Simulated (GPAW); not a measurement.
Computed results, one entry a study.

```cif
data_gaashcl
_symmetry_space_group_name_H-M 'P 1'
_symmetry_Int_Tables_number 1
_cell_length_a 4.1263
_cell_length_b 4.1263
_cell_length_c 20.5709
_cell_angle_alpha 90.000
_cell_angle_beta 90.000
_cell_angle_gamma 120.000
_cell_volume 303.33
loop_
_atom_site_label
_atom_site_type_symbol
_atom_site_fract_x
_atom_site_fract_y
_atom_site_fract_z
_atom_site_occupancy
Cl1 Cl 0.66667 0.33333 0.38890 1
As2 As 0.66667 0.33333 0.49549 1
Ga3 Ga 0.33333 0.66667 0.53322 1
H4 H 0.33333 0.66667 0.61110 1
_calc_subject 'H-GaAs-Cl chair monolayer: work function by functional and basis'
_calc_method 'GPAW, PAW setups; slab in vacuum (and 2 further levels or steps)'
_calc_program 'GPAW 26.7.0'
_calc_settings_of_one_run 'mode pw, cutoff 500 eV, PBE, k mesh (9, 9), fermi-dirac smearing, smearing width 0.05 eV, nbands 200, dipole on, probe 5.8 Å, vac 8 Å'
_calc_cost '9 runs, 13 min in all on 1 thread of Arm Neoverse V1, shared host (the runs of this entry)'
_calc_notes 'The levels nearest the Fermi level on the mesh lie 1.20 eV apart, so the slab is gapped there: the smearing puts the Fermi level inside the gap, and from either face the ionisation energy is the work function plus 0.62 eV. Both are Kohn-Sham levels on the mesh, and semilocal gaps are too small, so the affinity tends to come out too large and the ionisation energy too small. Work functions of a gapped slab move with the place of the Fermi level in the gap; over the runs without a planted fault the highest filled level on the mesh lies 5.48 (lcao) to 6.03 eV (vdW-DF2) under the upper vacuum level. The relaxation of atoms and cell ran in a fully periodic cell without the dipole layer, so the atoms of this polar layer felt a small spurious field. The layer’s cell and atoms come from the relaxation; spin-orbit coupling and temperature are left out.'
_calc_work_function_upper_and_lower_face_fermi_level_placed_in_the_gap_by_the_smearing '4.982 and 5.581 eV'
_calc_ionisation_energy_from_the_upper_face_highest_filled_level_on_the_mesh '5.60 eV'
_calc_electron_affinity_from_the_upper_face_lowest_empty_kohn_sham_level_on_the_mesh '4.40 eV'
_calc_dipole_along_the_normal '0.0485 e Å'
```

[Logs are printed without paths, hosts, clocks, repeated set-up lines and the standing remarks that a program may print on its own settings, such as how far it seeks lower states.]

[Hosts, paths, dates, database ids (printed as entryN), source tags and the programs' standing remarks are cut or masked in the printed files.]
